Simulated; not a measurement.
# Ionisation potential and electron affinity of SnI2 (1T monolayer)

Wanted: ionisation potential and electron affinity of SnI2 (1T monolayer) from density functionals and G0W0.

Program: an electronic-structure code. Level of theory: density functionals and G0W0, plane waves, PAW, Coulomb interaction cut off across the vacuum. Results are calculated unless marked as measured.

Most raw output is cut from this account.

## 1. The starting structure

The cell holds 3 atoms: 1 Sn and 2 I. Its edges and angles: a = 4.575 Å, b = 4.575 Å, c = 30.600 Å, α = 90.0°, β = 90.0°, γ = 120.0°. Vacuum lies along c.

The structure was relaxed with PBE. The runs that relaxed it are not among those shown. Spin-orbit coupling is left out unless a step names it. The default PAW set here is soft_2. Its files were made with PBE. The Coulomb interaction is cut off across the vacuum.

## 2. PBE, 6×6×1 mesh

The cheap functional maps the bands first; the places of the edges decide which points the dearer methods must see.

This step: DFT, PBE, plane waves, PAW.

input.yaml reads:

```yaml
crystal:
  lattice:
    - [4.575192308, 0.0, 0.0]
    - [-2.287596154, 3.962232766, 0.0]
    - [0.0, 0.0, 30.6]
  atoms:
    - { symbol: Sn, position: [0.0, 0.0, 0.5] }
    - { symbol: I, position: [0.3333333333, 0.6666666667, 0.5603230293] }
    - { symbol: I, position: [0.6666666667, 0.3333333333, 0.4396769707] }
  periodic: [true, true, false]
kpoints:
  mp_grid: { grid: [6, 6, 1] }
  band_path:
    path:
      - [0, 0, 0]
      - [0.5, 0, 0]
      - [0.3333333333333, 0.3333333333333, 0]
      - [0, 0, 0]
    npoints: 10
hamiltonian:
  xc: pbe
scf:
  occupations: { method: fermi_dirac, width: 0.02 }
  n_extra_bands: 5
output:
  eigenvalues: true
  forces: true
  stress: true
  write_density: true
  write_potential: true
  elf: true
  volumetric_format: npy
```

Command:

```sh
$ dft run input.yaml --threads 3 --pin off --max-ram 92160MiB --backend cuda --events-out ev --progress --plain --runs-dir out --devices 1 --max-vram 13GiB
```

Wall time 7.3 s (1 × NVIDIA H100 80GB HBM3 (shared by 6 runs) with 3 threads of AMD EPYC 7R13 (Zen 3), shared host); peak memory 1.2 GiB.

This step gave:

| Property | Result |
| --- | --- |
| filled bands | 24 |
| gap | 2.046 eV |
| valence top at | k = (0.133, 0.133, 0.000) |
| conduction bottom at | Γ |
| least direct gap | 2.433 eV |
| cell height | 30.60 Å |
| thickness between outer atoms | 3.692 Å |
| ionisation potential (top face) | 6.004 eV |
| electron affinity (top face) | 3.958 eV |

The gap is indirect, with the least direct gap 0.39 eV higher.

The planar mean of the electrostatic potential energy by height above the sheet's middle:

height above the sheet's middle (Å), planar mean of the electrostatic potential energy (eV) and a bar from the least value:
```
       -6       0.00 ##############################
       -5       0.00 ##############################
       -4      -0.08 ##############################
       -3      -1.50 #######################
       -2      -5.34 #####
       -1      -6.54 
        0      -5.01 #######
        1      -6.54 
        2      -5.34 #####
        3      -1.50 #######################
        4      -0.08 ##############################
        5       0.00 ##############################
        6       0.00 ##############################
```

## 3. r2SCAN, 6×6×1 mesh

The meta-GGA depends on the orbitals through the kinetic-energy density, which usually opens the gap somewhat.

This step: DFT, r2SCAN, plane waves, PAW.

input.yaml, the sections that differ from step 2:

```yaml
kpoints:
  mp_grid: { grid: [6, 6, 1] }
  band_path:
    path:
      - [0.0, 0.0, 0.0]
      - [0.5, 0.0, 0.0]
      - [0.3333333333, 0.3333333333, 0.0]
      - [0.1333333333, 0.1333333333, 0.0]
      - [0.05, 0.0, 0.0]
    npoints: 1
hamiltonian:
  xc: r2scan
scf:
  occupations: { method: fixed }
  n_extra_bands: 5
# crystal, output: as in step 2
```

Wall time 14 s (1 × NVIDIA H100 80GB HBM3 (shared by 6 runs) with 3 threads); peak memory 1.8 GiB; 13 s of CPU time.

This step gave:

| Item | Value |
| --- | --- |
| gap | 2.360 eV |
| valence top at | k = (0.133, 0.133, 0.000) |
| conduction bottom at | Γ |
| least direct gap | 2.728 eV |
| cell height | 30.6 Å |
| thickness between outer atoms | 3.692 Å |
| ionisation potential (top face) | 6.211 eV |
| electron affinity (top face) | 3.851 eV |

The gap stands +0.31 eV against PBE.

## 4. HSE06, 6×6×1 mesh

The screened hybrid is the usual rung above semilocal functionals: a quarter of exact exchange, cut off beyond a few ångström.

This step: DFT, HSE06, plane waves, PAW.

input.yaml: that of step 3 with these lines changed.

```diff
@@ -21,3 +21,3 @@
 hamiltonian:
-  xc: r2scan
+  xc: hse06
 scf:
@@ -25,9 +25,4 @@
   n_extra_bands: 5
+  convergence: { dr2_threshold: 1.0e-10 }
 output:
   eigenvalues: true
-  forces: true
-  stress: true
-  write_density: true
-  write_potential: true
-  elf: true
-  volumetric_format: npy
```

It took 37 s on 1 × NVIDIA H100 80GB HBM3 (shared by 6 runs) with 3 threads; peak memory 1.9 GiB; 47 s of CPU time.

Numbers from this step:

```yaml
gap: 2.703 eV
valence_top_at: k = (0.133, 0.133, 0.000)
conduction_bottom_at: Γ
least_direct_gap: 3.086 eV
ionisation_potential_top_face: 6.504 eV
electron_affinity_top_face: 3.801 eV
```

The gap stands +0.66 eV against PBE.

## 5. PBE0, 6×6×1 mesh

PBE0 differs from HSE06 by long-range exchange, so the pair shows what that tail is worth.

This step: DFT, PBE0, plane waves, PAW.

input.yaml: that of step 4 with these lines changed.

```diff
@@ -21,3 +21,3 @@
 hamiltonian:
-  xc: hse06
+  xc: pbe0
 scf:
@@ -25,3 +25,2 @@
   n_extra_bands: 5
-  convergence: { dr2_threshold: 1.0e-10 }
 output:
```

Run time: 33 s. Hardware: 1 × NVIDIA H100 80GB HBM3 (shared by 6 runs) with 3 threads; peak memory 1.9 GiB; 39 s of CPU time.

Numbers from this step:

| Quantity | Value |
| --- | --- |
| gap | 3.354 eV |
| valence top at | k = (0.133, 0.133, 0.000) |
| conduction bottom at | Γ |
| least direct gap | 3.742 eV |
| ionisation potential (top face) | 6.847 eV |
| electron affinity (top face) | 3.493 eV |

The gap stands +1.31 eV against PBE.

## 6. G0W0@PBE, 262 bands, 6×6×1 mesh

G0W0 replaces the xc potential by the self-energy, built once from these orbitals. Only a window of levels is corrected, while the sums run over the empty bands that the input names.

This step: G0W0 on PBE, plane waves, PAW.

input.yaml reads:

```yaml
crystal:
  lattice:
    - [4.575192308, 0.0, 0.0]
    - [-2.287596154, 3.962232766, 0.0]
    - [0.0, 0.0, 30.6]
  atoms:
    - { symbol: Sn, position: [0.0, 0.0, 0.5] }
    - { symbol: I, position: [0.3333333333, 0.6666666667, 0.5603230293] }
    - { symbol: I, position: [0.6666666667, 0.3333333333, 0.4396769707] }
  periodic: [true, true, false]
kpoints:
  mp_grid: { grid: [6, 6, 1] }
hamiltonian:
  xc: pbe
scf:
  occupations: { method: fixed }
gw:
  n_empty_bands: 238
  ecut_chi: 33.0
  qp_bands: [v2, c2]
  qp_kpoints: band_edges
  screening: { model: contour_deformation }
```

The job ended after 28 s (1 × NVIDIA H100 80GB HBM3 (shared by 6 runs) with 3 threads; peak memory 1.6 GiB; 40 s of CPU time).

This step gave:

```
bands summed                                 : 262
plane waves in the screening matrix          : 245
G0W0 gap on the mesh                         : 3.179 eV
k of the valence top                         : 0, 0.1667, 0
k of the conduction bottom                   : 0, 0, 0
starting gap on the mesh                     : 2.075 eV
least direct G0W0 gap on the computed points : 3.612 eV
```

The gap on the mesh goes from 2.07 eV to 3.18 eV, a correction of +1.10 eV. Between the two edge states, bare exchange in place of the xc potential would open the gap by 5.42 eV, and correlation takes back 4.32 eV. The start differs from the 2.05 eV found before because this mesh misses an edge.

## 7. G0W0@PBE, 699 bands, 6×6×1 mesh

Bands and screening cutoff are moved together, since each hides the error of the other.

input.yaml: that of step 6 with these lines changed.

```diff
@@ -17,4 +17,4 @@
 gw:
-  n_empty_bands: 238
-  ecut_chi: 33.0
+  n_empty_bands: 675
+  ecut_chi: 66.0
   qp_bands: [v2, c2]
```

The job ended after 62 s (1 × NVIDIA H100 80GB HBM3 (shared by 6 runs) with 3 threads; peak memory 2.7 GiB; 1.7 min of CPU time).

Numbers from this step:

```
bands summed                                 : 699
plane waves in the screening matrix          : 611
G0W0 gap on the mesh                         : 3.348 eV
k of the valence top                         : 0, 0.1667, 0
k of the conduction bottom                   : 0, 0, 0
starting gap on the mesh                     : 2.075 eV
least direct G0W0 gap on the computed points : 3.751 eV
```

Against the run with 6×6×1 mesh, 238 empty bands, screening to 33 eV, the gap moves by +0.17 eV.

## 8. G0W0@PBE, 1477 bands, 6×6×1 mesh

input.yaml: that of step 7 with these lines changed.

```diff
@@ -16,5 +16,6 @@
   occupations: { method: fixed }
+  convergence: { dr2_threshold: 1.0e-10 }
 gw:
-  n_empty_bands: 675
-  ecut_chi: 66.0
+  n_empty_bands: 1453
+  ecut_chi: 110.0
   qp_bands: [v2, c2]
```

The job ended after 2 min (1 × NVIDIA H100 80GB HBM3 (shared by 6 runs) with 3 threads; peak memory 5.6 GiB; 3.1 min of CPU time).

Numbers from this step:

| Property | Result |
| --- | --- |
| bands summed | 1477 |
| plane waves in the screening matrix | 1433 |
| G0W0 gap on the mesh | 3.444 eV |
| k of the valence top | 0, 0.1667, 0 |
| k of the conduction bottom | 0, 0, 0 |
| starting gap on the mesh | 2.075 eV |
| least direct G0W0 gap on the computed points | 3.826 eV |

Against the run with 6×6×1 mesh, 675 empty bands, screening to 66 eV, the gap moves by +0.10 eV.

## 9. G0W0@PBE, 2693 bands, 6×6×1 mesh

input.yaml: that of step 8 with these lines changed.

```diff
@@ -16,6 +16,5 @@
   occupations: { method: fixed }
-  convergence: { dr2_threshold: 1.0e-10 }
 gw:
-  n_empty_bands: 1453
-  ecut_chi: 110.0
+  n_empty_bands: 2669
+  ecut_chi: 165.0
   qp_bands: [v2, c2]
```

Elapsed: 5.6 min, on 1 × NVIDIA H100 80GB HBM3 (shared by 6 runs) with 3 threads; peak memory 13 GiB; 6.1 min of CPU time.

Numbers from this step:

```
bands summed                                 : 2693
plane waves in the screening matrix          : 2681
G0W0 gap on the mesh                         : 3.493 eV
k of the valence top                         : 0.1667, 0.1667, 0
k of the conduction bottom                   : 0, 0, 0
starting gap on the mesh                     : 2.075 eV
least direct G0W0 gap on the computed points : 3.867 eV
```

Against the run with 6×6×1 mesh, 1453 empty bands, screening to 110 eV, the gap moves by +0.05 eV.

## 10. Edges on one scale

Energies in eV below the vacuum level of the top face. Times are wall times on 1 × NVIDIA H100 80GB HBM3 (shared by 6 runs) with 3 threads of AMD EPYC 7R13 (Zen 3), shared host, good to a factor of about two.

| level | mesh | ionisation potential | electron affinity | difference | time |
| --- | --- | --- | --- | --- | --- |
| PBE | 6×6×1 | 6.00 | 3.96 | 2.05 | 7.3 s |
| r2SCAN | 6×6×1 | 6.21 | 3.85 | 2.36 | 14 s |
| HSE06 | 6×6×1 | 6.50 | 3.80 | 2.70 | 37 s |
| PBE0 | 6×6×1 | 6.85 | 3.49 | 3.35 | 33 s |
| G0W0@PBE, 262 bands | 6×6×1 | 6.38 | 3.20 | 3.18 | 28 s |
| G0W0@PBE, 699 bands | 6×6×1 | 6.75 | 3.41 | 3.35 | 62 s |
| G0W0@PBE, 1477 bands | 6×6×1 | 6.99 | 3.54 | 3.44 | 2 min |
| G0W0@PBE, 2693 bands | 6×6×1 | 7.13 | 3.63 | 3.49 | 5.6 min |

## 11. Results

* PBE: IP 6.00 eV, EA 3.96 eV
* r2SCAN: IP 6.21 eV, EA 3.85 eV
* HSE06: IP 6.50 eV, EA 3.80 eV
* PBE0: IP 6.85 eV, EA 3.49 eV
* G0W0@PBE, 2693 bands (short of the band limit): IP 7.13 eV, EA 3.63 eV
* estimated G0W0 limit: IP 7.29 eV, EA 3.74 eV
* known limits: not at the basis limit; coarse mesh for a sheet; no spin-orbit coupling

What this shows: From 262 to 2693 bands the ionisation potential grows by +0.75 eV while the gap changes by +0.31 eV. A line in one over the bands estimates limits of 7.29 eV and 3.74 eV; the pair below gives 7.20 eV for the first, so the estimate is still climbing and is likely low. Absolute G0W0 levels, the valence edge above all, usually converge more slowly with bands than the gap, and all values hold for this one mesh. The mesh in the plane is coarse for a sheet; gap and any exciton binding can still move on denser ones. The many-body steps are scalar-relativistic: spin-orbit coupling is not in them.

[Paths, hosts, dates, memory and timing lines, banners, echoed tables and standing remarks are left out of the program output.]

[Logs are printed without paths, hosts, clocks, repeated set-up lines and the standing remarks that a program may print on its own settings, such as how far it seeks lower states.]

[Runs of the session that timed out or met a known fault of the program may be left out.]

[Cells called generated may have been cut or substituted from an entry of the Crystallography Open Database or the Materials Project.]

[Hosts, paths, dates, database ids (printed as entryN), source tags and the programs' standing remarks are cut or masked in the printed files.]
